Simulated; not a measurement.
# AsP (buckled honeycomb monolayer): the gap up the ladder of methods

Aim: the gap of AsP (buckled honeycomb monolayer) at several levels of theory on one structure, with the time that each takes.

Program: an electronic-structure code. Level of theory: density functionals, hybrids and G0W0, plane waves, PAW. Results are calculated unless marked as measured.

## Step 1: Set-up

The cell holds 2 atoms: 1 P and 1 As. Cell: a = 3.401 Å, b = 3.401 Å, c = 25.800 Å, α = 90.0°, β = 90.0°, γ = 120.0°. Vacuum lies along c.

The structure was relaxed with PBEsol. The runs that relaxed it are not among those shown. The Coulomb interaction is cut off across the vacuum.

## Step 2: PBEsol on the 6×6×1 mesh

Levels along a band path, at the cheap level, show where the edges lie and whether the meshes to come will hold them.

This step: DFT, PBEsol, plane waves, PAW; PAW set soft_1.

File input.yaml:

```yaml
crystal:
  lattice:
    - [3.4011980971, 0.0, 0.0]
    - [-1.7005990485, 2.9455239554, 0.0]
    - [0.0, 0.0, 25.8]
  atoms:
    - { symbol: P, position: [0.3333333333, 0.6666666667, 0.4744223159] }
    - { symbol: As, position: [0.6666666667, 0.3333333333, 0.5255776841] }
  periodic: [true, true, false]
kpoints:
  mp_grid: { grid: [6, 6, 1] }
  band_path:
    path:
      - [0, 0, 0]
      - [0.5, 0, 0]
      - [0.3333333333333, 0.3333333333333, 0]
      - [0, 0, 0]
    npoints: 10
hamiltonian:
  xc: pbesol
  pseudopotentials: { kind: paw, paw: { folder: soft_1 }, xc_functional: pbe }
scf:
  occupations: { method: fermi_dirac, width: 0.02 }
  n_extra_bands: 4
output:
  eigenvalues: true
  forces: true
  stress: true
  write_density: true
  write_potential: true
  elf: true
  volumetric_format: npy
```

Command:

```console
$ dft run input.yaml --threads 4 --pin off --max-ram 17510MiB --backend cpu --events-out ev --progress --plain --runs-dir out
```

Numbers of over 12 decimals in the logs are rounded to 6 here.

The program printed:

```text
scf.n_extra_bands = 4 over 10 filled bands (N_el = 20.0): the run solves 14 bands
Engine: dft, aarch64-unknown-linux-gnu
Pseudopotentials: kind: paw
Pseudopotential: P, paw, valence charge 5, recommended cutoff 420 eV (normal), soft_1/P.paw
Pseudopotential: As, paw, valence charge 15, recommended cutoff 420 eV (normal), soft_1/As.paw
Functional definition: PBEsol
  exchange = pbesol_x
  correlation = pbesol_c
Crystal: 2 atoms, lattice volume = 258.472 Å³
Basis set: ecut = 420 eV, 5091 PW (Γ), exchange–correlation on 48×48×360 points (8 copies of the dense FFT grid, shifted against one another)
Bands: 14, of which v1, the nominal top of the filled ones, is band 10 counted from 1 (9 counted from 0)
Symmetry: 6 space group operations
Space group: P3m1 (ITA 156), of the structure as read, at distance tolerance 6.4e-5 Å
k-points: 7 of 36 (time reversal used)
Non-local potential: P, projectors of the file, l = 0: 2, l = 1: 2, l = 2: 1
Non-local potential: As, projectors of the file, l = 0: 2, l = 1: 2, l = 2: 3, l = 3: 1
PAW form: soft (Blöchl's): semilocal exchange-correlation on the pseudo side does not see the compensation charge
PAW frozen core: P, regenerated for the run's functional, and the local potential with it (the file was generated under x = pbe(κ = 0.804, μ = 0.219515), c = pbe(β = 0.066725))
PAW frozen core: As, regenerated for the run's functional, and the local potential with it (the file was generated under x = pbe(κ = 0.804, μ = 0.219515), c = pbe(β = 0.066725))
PAW one-centre angular grid: P, 110 points (default); XC on 64 Gauss nodes
PAW one-centre angular grid: As, 590 points (default); XC on 64 Gauss nodes
Initial density: superposition of atomic densities (neutral atoms: chi_scale 0, normalization atom)
Initial wavefunctions: pseudopotential atomic-orbital guess
Functional: x = pbesol(κ = 0.804, μ = 0.123457), c = pbesol(β = 0.046)
iter 1 solved again at ethr=2.66e-3 eV; its pass at ethr=3.10e-3 eV (dr2=5.32e-1 eV) is discarded
SCF iter   1: F=—  HF=-5552.901612 eV  |F-HF|=—  |Δ(HF+E_count)|=         —  Δρ=1.35e-2  dr2=5.04e-1  ethr=2.66e-3  ⟨swp⟩=1.1  Hψ=1131  notcnv=0
preconditioner: auto → none  [insulator: Δε(μ)=1.877 eV  Ē_g=9.963 eV  σ=0.020 eV  W_gap=1.00  n_scr=14 (ndim 8)  ℏωp=7.3 eV  f_vac=0.773  D(μ)=0.00/eV (n_scr^D=0)  ε∞_Penn≈1.5]
SCF iter   2: F=—  HF=-5552.937221 eV  |F-HF|=—  |Δ(HF+E_count)|=   3.56e-2  Δρ=8.79e-3  dr2=1.17e0  ethr=2.52e-3  ⟨swp⟩=4.1  Hψ=286  notcnv=0  recentre
SCF iter   3: F=—  HF=-5552.864249 eV  |F-HF|=—  |Δ(HF+E_count)|=   7.30e-2  Δρ=8.41e-3  dr2=5.10e-1  ethr=2.52e-3  ⟨swp⟩=4.1  Hψ=284  notcnv=0
SCF iter   4: F=—  HF=-5552.790518 eV  |F-HF|=—  |Δ(HF+E_count)|=   7.37e-2  Δρ=2.74e-3  dr2=1.10e-2  ethr=2.52e-3  ⟨swp⟩=3.1  Hψ=258  notcnv=0
SCF iter   5: F=—  HF=-5552.787048 eV  |F-HF|=—  |Δ(HF+E_count)|=   3.47e-3  Δρ=4.81e-4  dr2=1.03e-3  ethr=5.52e-5  ⟨swp⟩=4.0  Hψ=220  notcnv=0
SCF iter   6: F=—  HF=-5552.786845 eV  |F-HF|=—  |Δ(HF+E_count)|=   2.03e-4  Δρ=1.71e-4  dr2=2.77e-5  ethr=5.14e-6  ⟨swp⟩=2.9  Hψ=168  notcnv=0
SCF iter   7: F=—  HF=-5552.786841 eV  |F-HF|=—  |Δ(HF+E_count)|=   4.19e-6  Δρ=3.41e-5  dr2=1.70e-6  ethr=1.38e-7  ⟨swp⟩=3.1  Hψ=192  notcnv=0
SCF iter   8: F=—  HF=-5552.786841 eV  |F-HF|=—  |Δ(HF+E_count)|=   1.95e-7  Δρ=8.51e-6  dr2=1.11e-7  ethr=8.50e-9  ⟨swp⟩=2.9  Hψ=191  notcnv=0
SCF iter   9: F=-5552.786841 eV  HF=-5552.786841 eV  |F-HF|=1.02e-8  |Δ(HF+E_count)|=   5.98e-8  Δρ=1.60e-6  dr2=1.46e-8  ethr=5.00e-10  ⟨swp⟩=16.9  Hψ=902  notcnv=0
SCF 1 converged in 9 iterations: F = -5552.786841 eV  dr2 = 1.46e-8
[...]
NSCF: frozen V_eff on 31 k-points
WARN: The output density's exchange-correlation potential varies sharply where the density is thin. Do not read a vacuum level from v_tot or v_xc, or from such a field of the output density. On a cell that repeats whose density bears no net charge and no dipole along the vacuum's axis use v_es (v_loc + v_h of the components); under efield.dipole_correction with no amplitude use v_es + v_field, which holds any externa [...]
SCF converged after 9 iterations
Free energy (F): -5552.786841 eV
Harris-Foulkes:  -5552.786841 eV  (|F-HF|=1.02e-8)
Internal energy: -5552.786841 eV  (E = F + TS)
E sigma→0 (E₀):  -5552.786841 eV
Fermi energy:    -4.875246 eV
--- Per-component energies (eV) ---
  E_band       = -518.101105
  E_kinetic    = 163.972715
  E_local      = -22289.828739  (includes V_loc(G=0)·N_el)
  E_nonlocal   = -358.537906
  E_hartree    = 11110.292452
  E_xc         = -140.824894
  E_vxc        = -132.977944  (∫ρ·V_xc dr)
  E_paw        = -2514.520913  (= ΣΔE_a)
  E_vpaw       = -121.308738  (= ΣTr[D̂ρ^β])
  E_aug_tail   = -0.000006  (compensation charges beyond the density's cutoff)
  E_ewald      = 8475.647924
  E_core_change = 1.012526  (= ΣΔE_core)
  E_smearing   = -0.000000  (= −TS)
  E_closure    = -0.000000  (closes the sum)
  Σ components = -5552.786841   (vs F -5552.786841, Δ=0.00e0)
--- Forces (eV/Å), atoms counted from 1 ---
  atom   1  P      0.00000000     0.00000000     0.03844661
  atom   2  As    -0.00000000    -0.00000000    -0.03846186
  max |Σ_I F_I| component: 1.53e-5 eV/Å
--- 2D stress c σ (N/m, compression-positive) ---
        0.168605      -0.000000       0.000000
       -0.000000       0.168605       0.000000
        0.000000       0.000000       0.000000
  P = ½ c Tr σ = 0.1686 N/m
--- Band table (eV; the first three rows and the last of 7) ---
  k-point 0: bands = [... 6 lower, -12.5694, -6.3485, -5.7030, -5.7030, -2.8134, -1.9223, -1.9223, -0.6890]
  k-point 1: bands = [... 6 lower, -12.4101, -8.1660, -6.4628, -6.1366, -3.1228, -1.1343 (-1.1343°), -0.8386, -0.1145]
  k-point 2: bands = [... 6 lower, -13.1475, -9.7484, -7.4393, -6.3120, -4.0255, -1.7662, -0.6997, 0.9991]
  k-point 6: bands = [... 6 lower, -15.2556, -10.7406, -7.7268, -7.6507, -3.7906, -0.7658, -0.6284, 2.5366]
  ° read free of the cell's end (the report's vacuum.weakly_bound_levels)
```

The job ended after 2.2 s (4 threads of Arm Neoverse V1, shared host; peak memory 0.46 GiB).

This step gave:

```
filled bands                    : 10
gap                             : 1.678 eV
valence top at                  : Γ
conduction bottom at            : k = (0.000, 0.333, 0.000)
least direct gap                : 2.149 eV
cell height                     : 25.80 Å
thickness between outer atoms   : 1.320 Å
ionisation potential (top face) : 5.468 eV
electron affinity (top face)    : 3.791 eV
```

The gap is indirect, with the least direct gap 0.47 eV higher.

## Step 3: PBEsol+SOC on the 9×9×1 mesh

The many-body steps leave out spin-orbit coupling, so its effect is taken from a two-component run, with twice the bands.

This step: DFT, PBEsol with spin-orbit coupling, plane waves, PAW; PAW set soft_1.

input.yaml, the sections that differ from step 2:

```yaml
kpoints:
  mp_grid: { grid: [9, 9, 1] }
  band_path:
    path:
      - [0, 0, 0]
      - [0.5, 0, 0]
      - [0.3333333333333, 0.3333333333333, 0]
      - [0, 0, 0]
    npoints: 10
hamiltonian:
  xc: pbesol
  pseudopotentials: { kind: paw_fr, paw: { folder: soft_1 }, xc_functional: pbe }
scf:
  occupations: { method: fixed }
  n_extra_bands: 8
magnetization:
  noncollinear: true
  spin_orbit: true
# crystal, output: as in step 2
```

The program printed:

```text
[...]
non-collinear run that drives no moment, with spin-orbit: no starting moment large enough to seed its density (crystal.atoms[].spin), no starting occupations that ask for one, no magnetisation constraint and no magnetic field, so the semilocal B_xc is pinned to zero
Crystal: 2 atoms, lattice volume = 258.472 Å³
Basis set: ecut = 420 eV, 5091 PW (Γ), exchange–correlation on 48×48×360 points (8 copies of the dense FFT grid, shifted against one another)
Bands: 28, of which v1, the nominal top of the filled ones, is band 20 counted from 1 (19 counted from 0)
Symmetry: 6 space group operations + 6 with time reversal
[...]
k-points: 12 of 81 (time reversal used)
Projection manifold: j_resolved (fully-relativistic pseudo-atomic orbitals)
[...]
--- Forces (eV/Å), atoms counted from 1 ---
  atom   1  P      0.00000000     0.00000000     0.00089651
  atom   2  As    -0.00000000    -0.00000000    -0.00090496
  max |Σ_I F_I| component: 8.45e-6 eV/Å
--- 2D stress c σ (N/m, compression-positive) ---
        0.015410      -0.000000       0.000000
        0.000000       0.015410       0.000000
        0.000000       0.000000       0.000000
  P = ½ c Tr σ = 0.0154 N/m
--- Band table (eV; the first three rows and the last of 12) ---
  k-point 0: bands = [... 16 lower, -5.7812, -5.7812, -5.6477, -5.6477, -2.8290, -2.8290, -2.0084 (-2.0084°), -2.0084 (-2.0084°), ... 4 higher]
  k-point 1: bands = [... 16 lower, -6.2779, -6.2637, -6.0949, -6.0944, -2.6773, -2.6600, -1.5491 (-1.5491°), -1.4995 (-1.4995°), ... 4 higher]
  k-point 2: bands = [... 16 lower, -6.8541, -6.8481, -6.0713, -6.0419, -3.6201, -3.5925, -0.9301 (-0.9301°), -0.8812 (-0.8811°), ... 4 higher]
  k-point 11: bands = [... 16 lower, -7.7719, -7.7317, -7.6676, -7.6342, -3.8310, -3.7743, -0.8254, -0.7404, ... 4 higher]
  ° read free of the cell's end (the report's vacuum.weakly_bound_levels)
[key lines of the parts left out:]
SCF converged after 10 iterations
Magnetization: |M| = 0.0000 μB,  M = (+0.0000, +0.0000, +0.0000) μB
Free energy (F): -5552.935067 eV
Fermi energy:    -5.647749 eV
```

Wall time 16 s (4 threads); peak memory 0.99 GiB.

Numbers from this step:

```
filled bands                    : 20
gap                             : 1.588 eV
valence top at                  : Γ
conduction bottom at            : k = (0.000, 0.333, 0.000)
least direct gap                : 2.101 eV
cell height                     : 25.80 Å
thickness between outer atoms   : 1.320 Å
ionisation potential (top face) : 5.414 eV
electron affinity (top face)    : 3.826 eV
```

The gap stands −0.09 eV against PBEsol.

## Step 4: HSE06 on the 6×6×1 mesh

The screened hybrid is the usual rung above semilocal functionals: a quarter of exact exchange, cut off beyond a few ångström.

This step: DFT, HSE06, plane waves, PAW; PAW set soft_1.

File input.yaml:

```yaml
crystal:
  lattice:
    - [3.4011980971, 0.0, 0.0]
    - [-1.7005990485, 2.9455239554, 0.0]
    - [0.0, 0.0, 25.8]
  atoms:
    - { symbol: P, position: [0.3333333333, 0.6666666667, 0.4744223159] }
    - { symbol: As, position: [0.6666666667, 0.3333333333, 0.5255776841] }
  periodic: [true, true, false]
kpoints:
  mp_grid: { grid: [6, 6, 1] }
  band_path:
    path:
      - [0.0, 0.0, 0.0]
      - [0.5, 0.0, 0.0]
      - [0.3333333333, 0.3333333333, 0.0]
      - [0.0, 0.3333333333, 0.0]
      - [0.3, 0.0, 0.0]
    npoints: 1
hamiltonian:
  xc: hse06
  pseudopotentials: { kind: paw, paw: { folder: soft_1 } }
scf:
  occupations: { method: fixed }
  n_extra_bands: 4
  convergence: { dr2_threshold: 1.0e-10 }
output:
  eigenvalues: true
  write_density: true
  write_potential: true
  elf: true
  volumetric_format: npy
```

The program printed:

```text
[...]
davidson cushion auto → on  (no smearing: the cushion is to keep the highest requested band from converging to the state above it; pin scf.eigensolver.cushion to override)
Crystal: 2 atoms, lattice volume = 258.472 Å³
Basis set: ecut = 420 eV, 5091 PW (Γ)
Bands: 14, of which v1, the nominal top of the filled ones, is band 10 counted from 1 (9 counted from 0)
Symmetry: 6 space group operations
[...]
k-points: 7 of 36 (time reversal used)
[...]
--- Band table (eV; the first three rows and the last of 7) ---
  k-point 0: bands = [... 6 lower, -13.7360, -6.8596, -6.1350, -6.1350, -2.2808, -1.4490, -1.4490, -0.6241]
  k-point 1: bands = [... 6 lower, -13.5476, -8.7636, -6.9505, -6.6362, -2.7230, -0.5873, -0.4913, 0.1236]
  k-point 2: bands = [... 6 lower, -14.3218, -10.5682, -8.0281, -6.8232, -3.7110, -1.3219, -0.1117, 1.1263]
  k-point 6: bands = [... 6 lower, -16.7490, -11.5969, -8.3446, -8.3255, -3.4755, -0.2621, -0.0785, 2.9836]
  the weakly bound empty levels are not read free of the cell's end (exact_exchange)
[key lines of the parts left out:]
Free energy (F): -5613.248715 eV
Fermi energy:    -6.134991 eV
```

Elapsed: 44 s, on 4 threads; peak memory 1.5 GiB.

Numbers from this step:

```yaml
gap: 2.424 eV
valence_top_at: Γ
conduction_bottom_at: k = (0.000, 0.333, 0.000)
least_direct_gap: 2.987 eV
ionisation_potential_top_face: 5.894 eV
electron_affinity_top_face: 3.470 eV
```

The gap stands +0.75 eV against PBEsol.

## Step 5: PBE0 on the 6×6×1 mesh

PBE0 differs from HSE06 by long-range exchange, so the pair shows what that tail is worth.

This step: DFT, PBE0, plane waves, PAW; PAW set soft_1.

input.yaml: that of step 4 with these lines changed.

```diff
@@ -20,3 +20,3 @@
 hamiltonian:
-  xc: hse06
+  xc: pbe0
   pseudopotentials: { kind: paw, paw: { folder: soft_1 } }
@@ -25,8 +25,3 @@
   n_extra_bands: 4
-  convergence: { dr2_threshold: 1.0e-10 }
 output:
   eigenvalues: true
-  write_density: true
-  write_potential: true
-  elf: true
-  volumetric_format: npy
```

The program printed:

```text
[...]
Crystal: 2 atoms, lattice volume = 258.472 Å³
Basis set: ecut = 420 eV, 5091 PW (Γ)
Bands: 14, of which v1, the nominal top of the filled ones, is band 10 counted from 1 (9 counted from 0)
Symmetry: 6 space group operations
[...]
k-points: 7 of 36 (time reversal used)
[...]
--- Band table (eV; the first three rows and the last of 7) ---
  k-point 0: bands = [... 6 lower, -14.1668, -7.2540, -6.4737, -6.4737, -1.9487, -1.0847, -1.0847, -0.4019]
  k-point 1: bands = [... 6 lower, -13.9760, -9.1431, -7.2977, -7.0156, -2.3800, -0.2074, -0.2007, 0.3781]
  k-point 2: bands = [... 6 lower, -14.7475, -10.9796, -8.3906, -7.1911, -3.3782, -0.9589, 0.2776, 1.3791]
  k-point 6: bands = [... 6 lower, -17.1773, -12.0143, -8.7254, -8.7090, -3.1313, 0.1174, 0.3026, 3.3521]
  the weakly bound empty levels are not read free of the cell's end (exact_exchange)
[key lines of the parts left out:]
Free energy (F): -5613.390669 eV
Fermi energy:    -6.473675 eV
```

The job ended after 44 s (4 threads; peak memory 1.5 GiB; 2.8 min of CPU time).

This step gave:

```yaml
gap: 3.095 eV
valence_top_at: Γ
conduction_bottom_at: k = (0.000, 0.333, 0.000)
least_direct_gap: 3.679 eV
ionisation_potential_top_face: 6.229 eV
electron_affinity_top_face: 3.133 eV
```

The gap stands +1.42 eV against PBEsol.

[end of part 1 of 2]

[Paths, hosts, dates, memory and timing lines, banners, echoed tables and standing remarks are left out of the program output.]

[Logs are printed without paths, hosts, clocks, repeated set-up lines and the standing remarks that a program may print on its own settings, such as how far it seeks lower states.]

[Runs of the session that timed out or met a known fault of the program may be left out.]

[Cells called generated may have been cut or substituted from an entry of the Crystallography Open Database or the Materials Project.]

[Hosts, paths, dates, database ids (printed as entryN), source tags and the programs' standing remarks are cut or masked in the printed files.]
